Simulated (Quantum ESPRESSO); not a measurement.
**Ti K-edge XANES of TiRe (Pm-3m)**

Aim: the near-edge shape at the Ti K edge of TiRe (Pm-3m), and what the core hole does to it.

Calculated with Quantum ESPRESSO 7.5; X-ray absorption near-edge structure, plane-wave PAW PBEsol, one-electron final states by a Lanczos continued fraction, without spin-orbit coupling.

**1. Starting point**

The structure is cubic, space group Pm-3m (No. 221). The conventional cell has a = 3.118 Å, b = 3.118 Å, c = 3.118 Å, α = 90.00°, β = 90.00°, γ = 90.00°. Re has 8 Ti at 2.70 Å nearest. Nearest to Ti lie 8 Re at 2.70 Å. Farther neighbours are not listed.

Structure file:

```cif
data_structure
_symmetry_space_group_name_H-M 'P 1'
_symmetry_Int_Tables_number 1
_cell_length_a 3.1180
_cell_length_b 3.1180
_cell_length_c 3.1180
_cell_angle_alpha 90.000
_cell_angle_beta 90.000
_cell_angle_gamma 90.000
_cell_volume 30.31
loop_
_atom_site_label
_atom_site_type_symbol
_atom_site_fract_x
_atom_site_fract_y
_atom_site_fract_z
_atom_site_occupancy
Re1 Re 0.00000 0.00000 0.00000 1
Ti2 Ti 0.50000 0.50000 0.50000 1
```

**2. The field without a hole**

The ground state comes first: it tells whether the system has a gap, which decides how the excited electron is treated.

The PAW data sets are made with ld1.x, with reconstruction data.

Input file scf.in:

```
&control
   calculation='scf', prefix='x', pseudo_dir='../pp', outdir='tmp', tprnfor=.true.
/
&system
   ibrav=0, nat=2, ntyp=2, nbnd=14
   ecutwfc=51, ecutrho=310
   occupations='smearing', smearing='mv', degauss=0.015
/
&electrons
   conv_thr=2.0e-08, electron_maxstep=120
   mixing_beta=0.5
/
ATOMIC_SPECIES
Re 1.0 Re.pbesol-spn-kjpaw.UPF
Ti3 1.0 Ti.pbesol-nx-kjpaw.UPF
CELL_PARAMETERS angstrom
  3.11800000 0.00000000 0.00000000
  0.00000000 3.11800000 0.00000000
  0.00000000 0.00000000 3.11800000
ATOMIC_POSITIONS crystal
Re   0.00000000 0.00000000 0.00000000
Ti3  0.50000000 0.50000000 0.50000000
K_POINTS automatic
9 9 9 0 0 0
```

Run with:

```console
> OMP_NUM_THREADS=1 mpirun --oversubscribe --bind-to none -np 4 pw.x -nk 4 -in scf.in > scf.out
```

What it wrote:

```text
     [... banner and references ...]
using ibrav=0 with symmetry is DISCOURAGED, use correct ibrav instead

     G-vector sticks info
     --------------------

     Using Slab Decomposition

     bravais-lattice index     =            0
     lattice parameter (alat)  =       5.8922  a.u.
     unit-cell volume          =     204.5620 (a.u.)^3
     number of atoms/cell      =            2
     number of atomic types    =            2
     number of electrons       =        19.00
     number of Kohn-Sham states=           14
     kinetic-energy cutoff     =      51.0000  Ry
     charge density cutoff     =     310.0000  Ry
     scf convergence threshold =      2.0E-08
     mixing beta               =       0.5000
     number of iterations used =            8  plain     mixing
     Exchange-correlation= SLA  PW   PSX  PSC
                           (   1   4  10   8   0   0   0)

     celldm(1)=   5.892166  celldm(2)=   0.000000  celldm(3)=   0.000000
     celldm(4)=   0.000000  celldm(5)=   0.000000  celldm(6)=   0.000000

     crystal axes: (cart. coord. in units of alat)
               a(1) = (   1.000000   0.000000   0.000000 )
               a(2) = (   0.000000   1.000000   0.000000 )
               a(3) = (   0.000000   0.000000   1.000000 )

     reciprocal axes: (cart. coord. in units 2 pi/alat)
               b(1) = (  1.000000  0.000000  0.000000 )
               b(2) = (  0.000000  1.000000  0.000000 )
               b(3) = (  0.000000  0.000000  1.000000 )

     PseudoPot. #1 for Re:     Pseudo is Projector augmented-wave + core cor, Zval = 15.0

     PseudoPot. #2 for Ti:     Pseudo is Projector augmented-wave + core cor, Zval =  4.0

     atomic species   valence    mass     pseudopotential
     Re               15.00     1.00000     Re( 1.00)
     Ti3               4.00     1.00000     Ti( 1.00)

     48 Sym. Ops., with inversion, found

   Cartesian axes

     site n.     atom                  positions (alat units)
         1        Re     tau(   1) = (   0.0000000   0.0000000   0.0000000  )
         2        Ti3    tau(   2) = (   0.5000000   0.5000000   0.5000000  )

     number of k points=    35  Marzari-Vanderbilt smearing, width (Ry)=  0.0150
                       cart. coord. in units 2pi/alat
        k(    1) = (   0.0000000   0.0000000   0.0000000), wk =   0.0027435
        k(    2) = (   0.0000000   0.0000000   0.1111111), wk =   0.0164609
        k(    3) = (   0.0000000   0.0000000   0.2222222), wk =   0.0164609
        k(    4) = (   0.0000000   0.0000000   0.3333333), wk =   0.0164609
        k(    5) = (   0.0000000   0.0000000   0.4444444), wk =   0.0164609
[...]
k(   33) = (   0.3333333   0.3333333   0.4444444), wk =   0.0658436
        k(   34) = (   0.3333333   0.4444444   0.4444444), wk =   0.0658436
        k(   35) = (   0.4444444   0.4444444   0.4444444), wk =   0.0219479

     Dense  grid:    18853 G-vectors     FFT dimensions: (  36,  36,  36)

     Smooth grid:    10059 G-vectors     FFT dimensions: (  27,  27,  27)

     Initial potential from superposition of free atoms

     starting charge      18.9983, renormalised to      19.0000
     Starting wfcs are   19 randomized atomic wfcs
     Checking if some PAW data can be deallocated...

     per-process dynamical memory:    35.2 Mb

     Self-consistent Calculation

     iteration #  1     ecut=    51.00 Ry     beta= 0.50
     Davidson diagonalization with overlap
     ethr =  1.00E-02,  avg # of iterations =  2.0

     Threshold (ethr) on eigenvalues was too large:
     Diagonalizing with lowered threshold

     Davidson diagonalization with overlap
     ethr =  2.03E-04,  avg # of iterations =  4.2

     total energy              =    -871.69876469 Ry
     estimated scf accuracy    <       0.06432706 Ry

     iteration #  2     ecut=    51.00 Ry     beta= 0.50
     Davidson diagonalization with overlap
     ethr =  3.39E-04,  avg # of iterations =  2.0

     total energy              =    -871.70711305 Ry
     estimated scf accuracy    <       0.00321911 Ry

     iteration #  3     ecut=    51.00 Ry     beta= 0.50
     Davidson diagonalization with overlap
     ethr =  1.69E-05,  avg # of iterations =  4.5

     total energy              =    -871.70778262 Ry
     estimated scf accuracy    <       0.00696301 Ry

     iteration #  4     ecut=    51.00 Ry     beta= 0.50
     Davidson diagonalization with overlap
     ethr =  1.69E-05,  avg # of iterations =  2.0

     total energy              =    -871.70834782 Ry
     estimated scf accuracy    <       0.00039696 Ry

     iteration #  5     ecut=    51.00 Ry     beta= 0.50
[...]
total energy              =    -871.70838940 Ry
     estimated scf accuracy    <       0.00035333 Ry

     iteration #  6     ecut=    51.00 Ry     beta= 0.50
[...]
total energy              =    -871.70843237 Ry
     estimated scf accuracy    <       0.00000282 Ry

     iteration #  7     ecut=    51.00 Ry     beta= 0.50
[...]
total energy              =    -871.70843707 Ry
     estimated scf accuracy    <       0.00000230 Ry

     iteration #  8     ecut=    51.00 Ry     beta= 0.50
     Davidson diagonalization with overlap
     ethr =  1.21E-08,  avg # of iterations =  1.7

     total energy              =    -871.70843710 Ry
     estimated scf accuracy    <       0.00000024 Ry

     iteration #  9     ecut=    51.00 Ry     beta= 0.50
     Davidson diagonalization with overlap
     ethr =  1.27E-09,  avg # of iterations =  4.2

     total energy              =    -871.70843719 Ry
     estimated scf accuracy    <       0.00000003 Ry

     iteration # 10     ecut=    51.00 Ry     beta= 0.50
     Davidson diagonalization with overlap
     ethr =  1.44E-10,  avg # of iterations =  2.1

     End of self-consistent calculation

          k = 0.0000 0.0000 0.0000 (  1237 PWs)   bands (ev):

   -63.3373 -25.0792 -25.0792 -25.0792   8.1974  11.7118  11.7118  15.8754
    15.8754  15.8754  18.8074  18.8074  20.6868  20.6868

          k = 0.0000 0.0000 0.1111 (  1273 PWs)   bands (ev):

   -63.3369 -25.1031 -25.0790 -25.0790   8.4598  11.8463  11.9097  15.8297
    15.8297  15.9843  18.5183  18.9091  20.0631  20.0631

          k = 0.0000 0.0000 0.2222 (  1269 PWs)   bands (ev):

   -63.3345 -25.1608 -25.0769 -25.0769   9.1919  12.2369  12.4236  15.7336
    15.7336  16.3018  17.7535  18.9459  18.9459  19.1705

          k = 0.0000 0.0000 0.3333 (  1246 PWs)   bands (ev):

   -63.3315 -25.2250 -25.0743 -25.0743  10.2102  12.8286  12.9901  15.6659
    15.6659  16.7624  16.7886  17.9862  17.9862  19.4408

          k = 0.0000 0.0000 0.4444 (  1246 PWs)   bands (ev):

   -63.3298 -25.2672 -25.0728 -25.0728  11.0987  13.2447  13.4224  15.6591
    15.6591  15.9212  17.3102  17.4266  17.4266  18.7374

[...]
k = 0.3333 0.3333 0.4444 (  1253 PWs)   bands (ev):

   -63.3205 -25.2380 -25.1989 -25.1935  12.8445  13.4882  13.5001  14.0382
    14.5931  15.4583  18.7649  18.9491  19.2969  19.5951

          k = 0.3333 0.4444 0.4444 (  1263 PWs)   bands (ev):

   -63.3192 -25.2362 -25.2359 -25.1949  12.8587  13.4523  13.4851  13.9969
    15.3789  15.4824  18.8387  18.9458  19.4721  19.6398

          k = 0.4444 0.4444 0.4444 (  1274 PWs)   bands (ev):

   -63.3178 -25.2359 -25.2359 -25.2345  13.2008  13.3593  13.3593  15.0223
    15.1704  15.1704  18.9503  18.9503  19.6502  19.6502

     the Fermi energy is    15.8670 ev

!    total energy              =    -871.70843719 Ry
     total all-electron energy =    -35081.463145 Ry
     estimated scf accuracy    <          5.4E-09 Ry
     smearing contrib. (-TS)   =       0.00086760 Ry
     internal energy E=F+TS    =    -871.70930479 Ry

     The total energy is F=E-TS. E is the sum of the following terms:
     one-electron contribution =     -35.66994225 Ry
     hartree contribution      =      30.21544188 Ry
     xc contribution           =     -59.75509731 Ry
     ewald contribution        =    -132.38272674 Ry
     one-center paw contrib.   =    -674.11698037 Ry

     convergence has been achieved in  10 iterations

     Forces acting on atoms (cartesian axes, Ry/au):

     atom    1 type  1   force =     0.00000000    0.00000000    0.00000000
     atom    2 type  2   force =     0.00000000    0.00000000    0.00000000

     Total force =     0.000000     Total SCF correction =     0.000000

     XML data file, charge density, pseudopotentials, collected wavefunctions

=------------------------------------------------------------------------------=
   JOB DONE.
=------------------------------------------------------------------------------=
```

The job ended after 4.9 s (4 MPI ranks of Arm Neoverse V2, shared host; peak memory 0.07 GiB; 19 s of CPU time).

Absorbing atoms carry a label of their own (element plus a letter or digit), as the spectrum program needs them as separate species.

The mesh shows no gap, so the system is treated as a metal and the core electron is put at the Fermi level (neutral cell).

**3. Spectrum without a core hole, Ti atom 2**

Without a hole the spectrum is the empty density of states of the right symmetry on the absorber, weighted by matrix elements. It needs only the small cell and serves as the baseline.

The absorber has 8 Re at 2.70 Å and 6 Ti at 3.12 Å (cube and octahedron, as in bcc, site symmetry m-3m).

Input file xspectra.in:

```
&input_xspectra
   calculation='xanes_dipole', edge='K'
   prefix='x', outdir='tmp', xiabs=2, xe0=15.867
   xonly_plot=.false., x_save_file='xanes.sav'
   xniter=3000, xcheck_conv=20, xerror=0.005
   xcoordcrys=.false., xepsilon(1)=1, xepsilon(2)=0, xepsilon(3)=0
/
&plot
   xnepoint=413, xemin=-10, xemax=45, terminator=.true., cut_occ_states=.true.
   xgamma=0.4
/
&pseudos
   filecore='../Ti.wfc'
/
&cut_occ
   cut_desmooth=0.1, cut_stepl=0.05, cut_stepu=0.05, cut_ierror=1e-5
/
8 8 8 0 0 0
```

Run with:

```console
> OMP_NUM_THREADS=1 mpirun --oversubscribe --bind-to none -np 4 xspectra.x -nk 4 -in xspectra.in > xspectra.out
```

What it wrote:

```text
     [... banner and references ...]
Reading input_file

     calculation: xanes_dipole

     xepsilon  [cartesian coordinates]:   1.000000   0.000000   0.000000

     xonly_plot: FALSE
        => complete calculation: Lanczos + spectrum plot

     filecore (core-wavefunction file): ../Ti.wfc

     main plot parameters:
        cut_occ_states: TRUE
        gamma_mode:  constant
        -> using xgamma [eV]:  0.40
        xemin [eV]: -10.00
        xemax [eV]:  45.00
        xnepoint:  413
        xe0 [eV]:  15.867000 (energy zero read in input file)

[...]
Results of STEP 1 successfully written in x_save_file
     x_save_file name:
     ->  xanes.sav
     x_save_file version:  2

     ... End STEP 1 ...

     ... Begin STEP 2 ...

     The spectrum is calculated using the following parameters:
        xe0 [eV]:   15.8670
        the occupied states are elimintate from the spectrum
        xemin [eV]: -10.00
        xemax [eV]:  45.00
        xnepoint:  413
        constant broadening parameter [eV]:    0.400
        Core level energy [eV]:  -4966.
         (from electron binding energy of neutral atoms in X-ray data booklet)

     Cross-section successfully written in xanes.dat

     ... End STEP 2 ...

                                END JOB XSpectra
```

The job ended after 15 s (4 MPI ranks; peak memory 0.08 GiB).

The Ti K spectrum, Ti atom 2, no core hole (energy from the energy zero of the input (xe0, at the border of filled and empty states); intensity scaled to a mean of 1 over the first 20 eV; the points at xe0, where the cut of filled states can leave a spike, are interpolated):

| E (eV) | intensity |
| --- | --- |
| -2.0 | 0.04 |
| -1.4 | 0.05 |
| -0.8 | 0.09 |
| -0.2 | 0.24 |
| 0.4 | 0.42 |
| 1.0 | 0.37 |
| 1.6 | 0.26 |
| 2.2 | 0.26 |
| 2.8 | 0.31 |
| 3.4 | 0.43 |
| 4.0 | 0.46 |
| 4.6 | 0.37 |
| 5.2 | 0.50 |
| 5.8 | 0.54 |
| 6.4 | 0.53 |
| 7.0 | 0.68 |
| 7.6 | 0.61 |
| 8.2 | 0.62 |
| 8.8 | 0.63 |
| 9.4 | 0.55 |
| 10.0 | 0.75 |
| 10.6 | 0.78 |
| 11.2 | 0.90 |
| 11.8 | 0.95 |
| 12.4 | 1.13 |
| 13.0 | 1.52 |
| 13.6 | 1.86 |
| 14.2 | 2.11 |
| 14.8 | 1.94 |
| 15.4 | 1.63 |
| 16.0 | 1.60 |
| 16.6 | 1.47 |
| 17.2 | 1.91 |
| 17.8 | 1.83 |
| 18.4 | 1.77 |
| 19.0 | 1.74 |
| 19.6 | 1.71 |
| 20.2 | 1.51 |
| 20.8 | 1.99 |
| 21.4 | 1.54 |
| 22.0 | 1.45 |
| 22.6 | 1.20 |
| 23.2 | 0.96 |
| 23.8 | 1.06 |
| 24.4 | 1.43 |
| 25.0 | 1.48 |
| 25.6 | 1.31 |
| 26.2 | 1.23 |
| 26.8 | 1.16 |
| 27.4 | 1.46 |
| 28.0 | 1.24 |
| 28.6 | 1.09 |
| 29.2 | 1.48 |
| 29.8 | 1.18 |
| 30.4 | 0.94 |
| 31.0 | 1.22 |
| 31.6 | 1.27 |

Main maxima below 30 eV (height): 0.5 eV (0.42), 7.0 eV (0.68), 8.6 eV (0.67), 14.0 eV (2.15), 17.1 eV (1.93), 19.4 eV (1.82), 20.7 eV (2.05), 24.7 eV (1.49) and 29.4 eV (1.54). A K edge sees empty p states. The weak features of the first eV are p character mixed into the empty d bands; the main 4p edge lies above them.

**4. Another broadening**

The final state's lifetime shortens with energy, so measured features broaden above the edge; the saved Lanczos coefficients are redrawn with a width that grows.

Input file xspectra_plot.in:

```
&input_xspectra
   calculation='xanes_dipole', edge='K'
   prefix='x', outdir='tmp', xiabs=2, xe0=15.867
   xonly_plot=.true., x_save_file='xanes.sav'
   xniter=3000, xcheck_conv=20, xerror=0.005
   xcoordcrys=.false., xepsilon(1)=1, xepsilon(2)=0, xepsilon(3)=0
/
&plot
   xnepoint=413, xemin=-10, xemax=45, terminator=.true., cut_occ_states=.true.
   gamma_mode='variable', gamma_energy(1)=4, gamma_energy(2)=25, gamma_value(1)=0.47, gamma_value(2)=4
/
&pseudos
   filecore='../Ti.wfc'
/
&cut_occ
   cut_desmooth=0.1, cut_stepl=0.05, cut_stepu=0.05, cut_ierror=1e-5
/
8 8 8 0 0 0
```

Run with:

```console
> OMP_NUM_THREADS=1 xspectra.x -in xspectra_plot.in > xspectra_plot.out
```

What it wrote:

```text
     [... banner and references ...]
Reading input_file
     -------------------------------------------------------------------------

     calculation: xanes_dipole

     xonly_plot: TRUE
        => only the spectrum plot

     main plot parameters:
        cut_occ_states: TRUE
        gamma_mode:  variable
        -> first, constant up to point ( 4.00, 0.47) [eV]
        -> then, linear up to point (25.00, 4.00) [eV]
        -> finally, constant up to xemax
        xemin [eV]: -10.00
        xemax [eV]:  45.00
        xnepoint:  413
[...]
xemin [eV]: -10.00
        xemax [eV]:  45.00
        xnepoint:  413
        energy-dependent broadening parameter:
         -> first, constant up to point ( 4.00, 0.47) [eV]
         -> then, linear up to point (25.00, 4.00) [eV]
         -> finally, constant up to xemax
        Core level energy [eV]:  -4966.
         (from electron binding energy of neutral atoms in X-ray data booklet)

     Cross-section successfully written in xanes.dat

     -------------------------------------------------------------------------
                                END JOB XSpectra
     -------------------------------------------------------------------------
[key lines of the parts left out:]
Fermi level [eV]:  16.2205
```

It took 4 s on 1 MPI rank; peak memory 0.06 GiB.

With a Lorentzian half width 0.47 eV up to 4 eV, rising linearly to 4 eV at 25 eV, the maxima are 0.5 eV (0.45), 4.0 eV (0.50) and 17.2 eV (1.63).

**5. Reference energy of the supercell**

The photon energy needs a difference of total energies, so the cell and mesh of the coming hole run are first run without a hole.

Input file scf.in:

```
&control
   calculation='scf', prefix='x', pseudo_dir='../pp', outdir='tmp', tprnfor=.true.
/
&system
   ibrav=0, nat=8, ntyp=2, nbnd=47
   ecutwfc=51, ecutrho=310
   occupations='smearing', smearing='mv', degauss=0.015
/
&electrons
   conv_thr=8.0e-08, electron_maxstep=120
   mixing_beta=0.5
/
ATOMIC_SPECIES
Re 1.0 Re.pbesol-spn-kjpaw.UPF
Ti 1.0 Ti.pbesol-nx-kjpaw.UPF
CELL_PARAMETERS angstrom
  3.11800000 3.11800000 3.11800000
  -3.11800000 3.11800000 -3.11800000
  -3.11800000 3.11800000 3.11800000
ATOMIC_POSITIONS crystal
Re   0.00000000 0.00000000 0.00000000
Re   0.50000000 0.50000000 0.00000000
Re   0.00000000 0.50000000 0.50000000
Re   0.50000000 0.00000000 0.50000000
Ti   0.50000000 0.00000000 0.00000000
Ti   0.00000000 0.50000000 0.00000000
Ti   0.50000000 0.50000000 0.50000000
Ti   0.00000000 0.00000000 0.50000000
K_POINTS automatic
6 6 6 0 0 0
```

Run with:

```console
> OMP_NUM_THREADS=1 mpirun --oversubscribe --bind-to none -np 4 pw.x -nk 4 -in scf.in > scf.out
```

What it wrote:

```text
     [... banner and references ...]
[banner, memory and clock lines left out]
Found identity + ( -0.5000 -0.5000  0.0000) symmetry
     This is a supercell, fractional translations are disabled
     using ibrav=0 with symmetry is DISCOURAGED, use correct ibrav instead

     G-vector sticks info

     bravais-lattice index     =            0
     lattice parameter (alat)  =      10.2055  a.u.
     unit-cell volume          =     818.2479 (a.u.)^3
[...]
atom    1 type  1   force =     0.00000000    0.00000000   -0.00000000
     atom    2 type  1   force =    -0.00000000    0.00000000   -0.00000000
     atom    3 type  1   force =    -0.00000000   -0.00000000    0.00000000
[...]
atom    7 type  2   force =    -0.00000000   -0.00000000    0.00000000
     atom    8 type  2   force =    -0.00000000   -0.00000000   -0.00000000

     Total force =     0.000000     Total SCF correction =     0.000000

     XML data file, charge density, pseudopotentials, collected wavefunctions
[key lines of the parts left out:]
!    total energy              =   -3486.83354753 Ry
the Fermi energy is    15.8849 ev
convergence has been achieved in  13 iterations
```

The job ended after 38 s (4 MPI ranks; peak memory 0.17 GiB).

Reference energy: -1909230.485 eV with the cores included.

[end of part 1 of 4]

[Banner, clock and machine lines of the logs are left out without a mark of their own.]

[Logs are printed without paths, hosts, clocks, repeated set-up lines and the standing remarks that a program may print on its own settings, such as how far it seeks lower states.]

[Hosts, paths, dates, database ids (printed as entryN), source tags and the programs' standing remarks are cut or masked in the printed files.]

[Lists of maxima count a maximum above −3 eV only where it reaches 4 % of the highest in the window and stands out from its surroundings by 2 % of it (1.5 % where it reaches 55 %); shoulders and weaker maxima are passed over, and of the rest the first, up to two pre-edge ones and the few strongest are named.]
